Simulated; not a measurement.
**TlCl (model cell, started as layered BN type): phonon inputs changed**

Wanted: the effect of changed and faulty phonon settings on TlCl (model cell, started as layered BN type).

Program: an electronic-structure code. Level of theory: DFT PBEsol, scalar-relativistic, plane waves, PAW; PAW set soft_1. Results are calculated unless marked as measured.

The structure was built from a prototype and need not be the compound's stable phase.

### Step 1. Set-up

Symmetry: P6_3/mmc, No. 194, hexagonal system. The conventional cell has a = 5.349 Å, b = 5.349 Å, c = 6.300 Å, α = 90.00°, β = 90.00°, γ = 120.00°. Nearest to Tl lie 5 Cl at 3.09 to 3.15 Å. Nearest to Cl lie 5 Tl at 3.09 to 3.15 Å. Farther neighbours and most contacts between anions are not listed.

### Step 2. Modes at Γ

The cell comes from relaxations at this level that are not shown. The zone centre comes first: it holds the modes that light can see, as far as symmetry allows. The response to a homogeneous field gives the Born charges and the dielectric tensor, and its change with displacement the Raman tensors.

The input, input.yaml:

```yaml
crystal:
  lattice:
    - [5.349471983, 0.0, 0.0]
    - [-2.6747359915, 4.6327786341, 0.0]
    - [0.0, 0.0, 6.2997996171]
  atoms:
    - { symbol: Tl, position: [0.3333333333, 0.6666666667, 0.25] }
    - { symbol: Tl, position: [0.6666666667, 0.3333333333, 0.75] }
    - { symbol: Cl, position: [0.6666666667, 0.3333333333, 0.25] }
    - { symbol: Cl, position: [0.3333333333, 0.6666666667, 0.75] }
kpoints:
  mp_grid: { grid: [9, 9, 6] }
hamiltonian:
  xc: pbesol
  pseudopotentials: { kind: paw, paw: { folder: soft_1 }, xc_functional: pbe }
scf:
  occupations: { method: fixed }
output:
  eigenvalues: true
phonons:
  method: dfpt
  dielectric: true
  rigid_motions: translations
  raman: true
```

Started as:

```bash
dft run input.yaml --threads 4 --pin off --max-ram 10240MiB --backend cpu --events-out ev --progress --plain --runs-dir out
```

Numbers of over 12 decimals in the logs are rounded to 6 here.

Log:

```text
Engine: dft, aarch64-unknown-linux-gnu
Pseudopotentials: kind: paw
Pseudopotential: Tl, paw, valence charge 13, recommended cutoff 420 eV (normal), soft_1/Tl.paw
Pseudopotential: Cl, paw, valence charge 7, recommended cutoff 420 eV (normal), soft_1/Cl.paw
Functional definition: PBEsol
  exchange = pbesol_x
  correlation = pbesol_c
Crystal: 4 atoms, lattice volume = 156.127 Å³
Basis set: ecut = 420 eV, 3039 PW (Γ), exchange–correlation on 72×72×96 points (8 copies of the dense FFT grid, shifted against one another)
Bands: 24, of which v1, the nominal top of the filled ones, is band 20 counted from 1 (19 counted from 0)
Symmetry: 24 space group operations
k-points: 140 of 486 (irreducible under 2 space group operations, time reversal used)
Non-local potential: Tl, projectors of the file, l = 0: 2, l = 1: 2, l = 2: 2, l = 3: 1
Non-local potential: Cl, projectors of the file, l = 0: 2, l = 1: 2, l = 2: 1
PAW form: soft (Blöchl's): semilocal exchange-correlation on the pseudo side does not see the compensation charge
PAW frozen core: Tl, regenerated for the run's functional, and the local potential with it (the file was generated under x = pbe(κ = 0.804, μ = 0.219515), c = pbe(β = 0.066725))
PAW frozen core: Cl, regenerated for the run's functional, and the local potential with it (the file was generated under x = pbe(κ = 0.804, μ = 0.219515), c = pbe(β = 0.066725))
PAW one-centre angular grid: Tl, 590 points (default); XC on 64 Gauss nodes
PAW one-centre angular grid: Cl, 110 points (default); XC on 64 Gauss nodes
Initial density: superposition of atomic densities (chi_scale 0.1, normalization cell, long waves kept (reshape's long-wave potential 0.00 eV rms))
Initial wavefunctions: pseudopotential atomic-orbital guess
Functional: x = pbesol(κ = 0.804, μ = 0.123457), c = pbesol(β = 0.046)
SCF iter   1: F=—  HF=-24721.758517 eV  |F-HF|=—  |Δ(HF+E_count)|=         —  Δρ=3.62e-2  dr2=3.76e0  ethr=3.10e-3  ⟨swp⟩=5.0  Hψ=14047  notcnv=0  defer=243
preconditioner: auto → Resta (q_TF=auto, 2.174 Å⁻¹)  ε∞=3.4  [insulator: Δε(μ)=2.477 eV  Ē_g=12.110 eV  n_scr=22 (ndim 8)  ℏωp=18.8 eV  f_vac=0.156  ε∞_Penn≈3.4]
SCF iter   2: F=—  HF=-24720.546797 eV  |F-HF|=—  |Δ(HF+E_count)|=    1.21e0  Δρ=8.98e-3  dr2=2.80e-1  ethr=3.10e-3  ⟨swp⟩=3.0  Hψ=8188  notcnv=0  defer=223
SCF iter   3: F=—  HF=-24720.460343 eV  |F-HF|=—  |Δ(HF+E_count)|=   8.65e-2  Δρ=4.26e-3  dr2=5.87e-2  ethr=7.00e-4  ⟨swp⟩=3.6  Hψ=7258  notcnv=0  defer=274
SCF iter   4: F=—  HF=-24720.454099 eV  |F-HF|=—  |Δ(HF+E_count)|=   6.24e-3  Δρ=9.26e-4  dr2=4.66e-3  ethr=1.47e-4  ⟨swp⟩=3.0  Hψ=6172  notcnv=0  defer=278
SCF iter   5: F=—  HF=-24720.458210 eV  |F-HF|=—  |Δ(HF+E_count)|=   4.11e-3  Δρ=4.12e-4  dr2=6.99e-4  ethr=1.16e-5  ⟨swp⟩=2.9  Hψ=4980  notcnv=0  defer=279
SCF iter   6: F=—  HF=-24720.460471 eV  |F-HF|=—  |Δ(HF+E_count)|=   2.26e-3  Δρ=9.17e-5  dr2=2.04e-5  ethr=1.75e-6  ⟨swp⟩=2.9  Hψ=4999  notcnv=0  defer=280
SCF iter   7: F=—  HF=-24720.460603 eV  |F-HF|=—  |Δ(HF+E_count)|=   1.32e-4  Δρ=2.17e-5  dr2=8.49e-7  ethr=5.10e-8  ⟨swp⟩=2.3  Hψ=6242  notcnv=0  defer=251
SCF iter   8: F=—  HF=-24720.460605 eV  |F-HF|=—  |Δ(HF+E_count)|=   1.96e-6  Δρ=4.61e-6  dr2=3.11e-8  ethr=2.12e-9  ⟨swp⟩=2.1  Hψ=6298  notcnv=0  defer=163
SCF iter   9: F=—  HF=-24720.460605 eV  |F-HF|=—  |Δ(HF+E_count)|=   1.04e-7  Δρ=6.89e-7  dr2=8.85e-10  ethr=7.79e-11  ⟨swp⟩=2.0  Hψ=5976  notcnv=0  defer=172
SCF iter  10: F=-24720.460605 eV  HF=-24720.460605 eV  |F-HF|=3.09e-10  |Δ(HF+E_count)|=   3.07e-9  Δρ=1.24e-7  dr2=3.72e-11  ethr=1.00e-12  ⟨swp⟩=10.7  Hψ=23790  notcnv=0
SCF 1 converged in 10 iterations: F = -24720.460605 eV  dr2 = 3.72e-11
  greatest PAW one-centre occupation: 0.967 electrons in one spin orbital (limit 2), on the Tl atom at site 1 (counted from 0), in its partial waves of l = 2
NSCF: frozen V_eff on 4 k-points
DFPT response loops at Γ: preconditioner auto → none (the input reference at scf.mixing.eps_inf says where Resta's filter doesn't serve); β = 0.50; Broyden in place of MSR1
── the response to a field inside a basis, on 10×10×6 k-points: an SCF that follows is theirs, and a resumed run solves both again ──
Bands: 21, of which v1, the nominal top of the filled ones, is band 20 counted from 1 (19 counted from 0)
k-points: 90
Initial density: handed on by an earlier stage of this run
Initial wavefunctions: pseudopotential atomic-orbital guess (no wavefunctions were taken with the density)
Eigensolver: Dense (90 Hₖ)
SCF iter   1: F=—  HF=-24720.453494 eV  |F-HF|=—  |Δ(HF+E_count)|=         —  Δρ=9.06e-5  dr2=2.29e-6  ethr=1.00e-1
preconditioner: auto → Resta (q_TF=auto, 2.174 Å⁻¹)  ε∞=4.0  [insulator: Δε(μ)=3.248 eV  Ē_g=10.773 eV  n_scr=22 (ndim 8)  ℏωp=18.8 eV  f_vac=0.214  ε∞_Penn≈4.0]
SCF iter   2: F=—  HF=-24720.453496 eV  |F-HF|=—  |Δ(HF+E_count)|=   1.90e-6  Δρ=4.66e-5  dr2=6.08e-7  ethr=5.71e-9
SCF iter   3: F=—  HF=-24720.453497 eV  |F-HF|=—  |Δ(HF+E_count)|=   8.22e-7  Δρ=4.54e-6  dr2=1.25e-8  ethr=1.52e-9
SCF iter   4: F=—  HF=-24720.453497 eV  |F-HF|=—  |Δ(HF+E_count)|=   5.51e-9  Δρ=7.57e-7  dr2=1.01e-9  ethr=3.13e-11
SCF iter   5: F=-24720.453497 eV  HF=-24720.453497 eV  |F-HF|=8.00e-11  |Δ(HF+E_count)|=  5.09e-10  Δρ=1.20e-7  dr2=7.51e-11  ethr=2.53e-12
SCF 1 converged in 5 iterations: F = -24720.453497 eV  dr2 = 7.51e-11
DFPT response loops at Γ: mixed as the last ones told, above
DFPT response loops at Γ: mixed as the last ones told, above
SCF converged after 10 iterations
Free energy (F): -24720.460605 eV
Harris-Foulkes:  -24720.460605 eV  (|F-HF|=3.09e-10)
Internal energy: -24720.460605 eV  (E = F + TS)
E sigma→0 (E₀):  -24720.460605 eV
Fermi energy:    2.326663 eV
--- Per-component energies (eV) ---
  E_band       = -192.291294
  E_kinetic    = 834.294192
  E_local      = -3023.219406  (includes V_loc(G=0)·N_el)
  E_nonlocal   = 699.448620
  E_hartree    = 1129.523191
  E_xc         = -582.743007
  E_vxc        = -479.234552  (∫ρ·V_xc dr)
  E_paw        = -21355.143900  (= ΣΔE_a)
  E_vpaw       = -482.626736  (= ΣTr[D̂ρ^β])
  E_aug_tail   = 0.000135  (compensation charges beyond the density's cutoff)
  E_ewald      = -2422.853960
  E_core_change = 0.233530  (= ΣΔE_core)
  E_smearing   = -0.000000  (= −TS)
  E_closure    = 0.000000  (closes the sum)
  Σ components = -24720.460605   (vs F -24720.460605, Δ=0.00e0)
--- Band table (eV; the first three rows and the last of 140) ---
  k-point 0: bands = [... 16 lower, 0.0967, 0.4665, 0.5502, 0.5502, 6.8492, 6.8492, 7.2580, 7.2580]
  k-point 1: bands = [... 16 lower, 0.1322, 0.5263, 0.5263, 0.7821, 6.8037, 6.8037, 7.1595, 7.1595]
  k-point 2: bands = [... 16 lower, 0.4554, 0.4554, 0.9280, 1.3441, 6.7443, 6.7443, 6.7523, 6.9515]
  k-point 139: bands = [... 16 lower, 0.6658, 0.6658, 2.1159, 2.1159, 5.5410, 5.5410, 7.1371, 7.1371]
--- Phonons (Γ-DFPT): 4 representative perturbations + reference, on 140 of 486 k-points (Σ response iterations 12) ---
  k mesh reduced under 2 symmetry operations, with k and −k counted as one. Each operation leaves every solved perturbation unchanged. A smaller set is not considered because the run solves the response to a homogeneous field
  ASR residual: 9.353e-5 → 0.000e0 eV/Å²; symmetrization residual: 1.716e-5 eV/Å²
  ASR residual per site (eV/Å²): 9.35e-5 9.35e-5 1.36e-5 1.36e-5
  Γ frequencies (cm⁻¹): 0.00 0.00 0.00 21.24 21.24 33.07 59.62 76.69 94.76 94.76 104.30 104.30
  ε∞ (high-frequency dielectric tensor):
        3.318127     0.000000     0.000000
        0.000000     3.318127     0.000000
        0.000000     0.000000     3.996194
  ε⁰ (static dielectric tensor: ions relaxed, cell fixed):
        7.491067     0.000000    -0.000000
        0.000000     7.491067    -0.000000
       -0.000000    -0.000000    17.757907
  ε⁰ − ε∞ (ionic part):
        4.172939     0.000000    -0.000000
        0.000000     4.172939    -0.000000
       -0.000000    -0.000000    13.761713
  softest optical mode at Γ: 21.24 cm⁻¹; the repairs (sum rule, projections) moved no ω² at Γ by more than (1.31 cm⁻¹)²
  Born effective charges Z* (e; rows j = field, columns β = displacement):
    site 0:
         1.47503   -0.00000    0.00000
         0.00000    1.47503    0.00000
         0.00000    0.00000    1.96954
    site 1:
         1.47503    0.00000    0.00000
         0.00000    1.47503    0.00000
         0.00000    0.00000    1.96954
    site 2:
        -1.47503   -0.00000    0.00000
         0.00000   -1.47503    0.00000
         0.00000    0.00000   -1.96954
    site 3:
        -1.47503    0.00000    0.00000
        -0.00000   -1.47503    0.00000
         0.00000    0.00000   -1.96954
  Z* charge neutrality: 5.336e-3 e pre-enforcement
  solved inside a basis spanned on kpoints, on 10×10×6 k-points transformed towards the longest dipole: ε∞ is read to err by 1.1e-2, Z* by 1.7e-2 e (field_mesh: kpoints solves on kpoints); Z* is corrected for what the basis lacks
  Raman tensors (in the event stream and the table raman_tensors.tsv): an entry may err by 1.2e-2 Å², one of the second-order susceptibility by 4.8e-21 pm/V (basis, points and sum rule); their sum over the sites missed zero by 3.553e-15 Å² ahead of its enforcement
  optical modes at Γ without the LO–TO term, one row a degenerate level:
      ω (cm⁻¹)  modes    IR ((D/Å)²/amu)  static Raman (Å⁴/amu)  depolarisation
         21.24      2             0.0000                 0.0053           0.750
         33.07      1             0.0000                 0.0000               —
         59.62      1             0.0000                 0.0000               —
         76.69      1             5.9248                 0.0000               —
         94.76      2             0.0000               167.3598           0.750
        104.30      2             6.6462                 0.0000               —
  optical modes at Γ + LO–TO along q̂ = [1.0000, 0.0000, 0.0000]:
      ω (cm⁻¹)  modes    IR ((D/Å)²/amu)  static Raman (Å⁴/amu)  depolarisation
         21.24      2             0.0000                 0.0053           0.750
         33.07      1             0.0000                 0.0000               —
         59.62      1             0.0000                 0.0000               —
         76.69      1             5.9248                 0.0000               —
         94.76      2             0.0000               167.3598           0.750
        104.30      1             3.3231                 0.0000               —
        156.72      1             3.3231                 0.0000               —
  optical modes at Γ + LO–TO along q̂ = [0.0000, 1.0000, 0.0000]:
      ω (cm⁻¹)  modes    IR ((D/Å)²/amu)  static Raman (Å⁴/amu)  depolarisation
         21.24      2             0.0000                 0.0053           0.750
         33.07      1             0.0000                 0.0000               —
         59.62      1             0.0000                 0.0000               —
         76.69      1             5.9248                 0.0000               —
         94.76      2             0.0000               167.3598           0.750
        104.30      1             3.3231                 0.0000               —
        156.72      1             3.3231                 0.0000               —
  optical modes at Γ + LO–TO along q̂ = [0.0000, 0.0000, 1.0000]:
      ω (cm⁻¹)  modes    IR ((D/Å)²/amu)  static Raman (Å⁴/amu)  depolarisation
         21.24      2             0.0000                 0.0053           0.750
         33.07      1             0.0000                 0.0000               —
         59.62      1             0.0000                 0.0000               —
         94.76      2             0.0000               167.3598           0.750
        104.30      2             6.6462                 0.0000               —
        161.66      1             5.9248                 0.0000               —
```

Elapsed: 6.3 min, on 4 threads of Arm Neoverse V2, shared host; peak memory 2.3 GiB; 24 min of CPU time.

This step gave:

* gap on the k-mesh: 3.161 eV
* volume per atom: 39.03 Å³
* sum-rule residual before enforcement: 9.35e-5 eV/Å²
* miss of the charge sum rule: 0.005336 e
* estimated error of the dielectric tensor: 0.01103
* estimated error of the Born charges: 0.01679 e
* point group: 6/mmm
* highest optical mode at the zone centre (no LO-TO term): 104.3 cm⁻¹
* lowest optical zone-centre mode: 21.24 cm⁻¹
* mean high-frequency dielectric constant: 3.544
* largest Born charge (third of the trace): 1.640 e
* mean static dielectric constant: 10.91
* top of the zone-centre spectrum with the field: 161.7 cm⁻¹

Without the LO-TO term. Patterns of degenerate modes are one choice out of their space. Modes at Γ, with each element's share of the kinetic energy:

| mode | frequency (cm⁻¹) | symmetry | Tl % | Cl % |
| --- | --- | --- | --- | --- |
| 1 | 0.0 | acoustic | 85 | 15 |
| 2 | 0.0 | acoustic | 85 | 15 |
| 3 | 0.0 | acoustic | 85 | 15 |
| 4 | 21.2 | E2g | 83 | 17 |
| 5 | 21.2 | E2g | 83 | 17 |
| 6 | 33.1 | B1g | 64 | 36 |
| 7 | 59.6 | B1g | 36 | 64 |
| 8 | 76.7 | A2u | 15 | 85 |
| 9 | 94.8 | E2g | 17 | 83 |
| 10 | 94.8 | E2g | 17 | 83 |
| 11 | 104.3 | E1u | 15 | 85 |
| 12 | 104.3 | E1u | 15 | 85 |

Displacements in mode 4 (21.2 cm⁻¹), the largest set to 1:
```
Tl1 -0.15  0.91  0.00
Tl2  0.15 -0.91  0.00
Cl3 -0.17  1.00  0.00
Cl4  0.17 -1.00  0.00
```

Displacements in mode 6 (33.1 cm⁻¹), the largest set to 1:
```
Tl1  0.00  0.00  0.56
Tl2  0.00  0.00 -0.56
Cl3  0.00  0.00 -1.00
Cl4  0.00  0.00  1.00
```

Before it was imposed, the acoustic sum rule was missed by 9.4e-5 eV/Å² and the charge sum rule by 0.0053 e. Small misses are needed for a sound result but don't prove that mesh and cutoff are converged. The lowest optical mode is real, 21.2 cm⁻¹.

(Part 1 of 2 ends here.)

[Logs are printed without paths, hosts, clocks, repeated set-up lines and the standing remarks that a program may print on its own settings, such as how far it seeks lower states.]

[Hosts, paths, dates, database ids (printed as entryN), source tags and the programs' standing remarks are cut or masked in the printed files.]
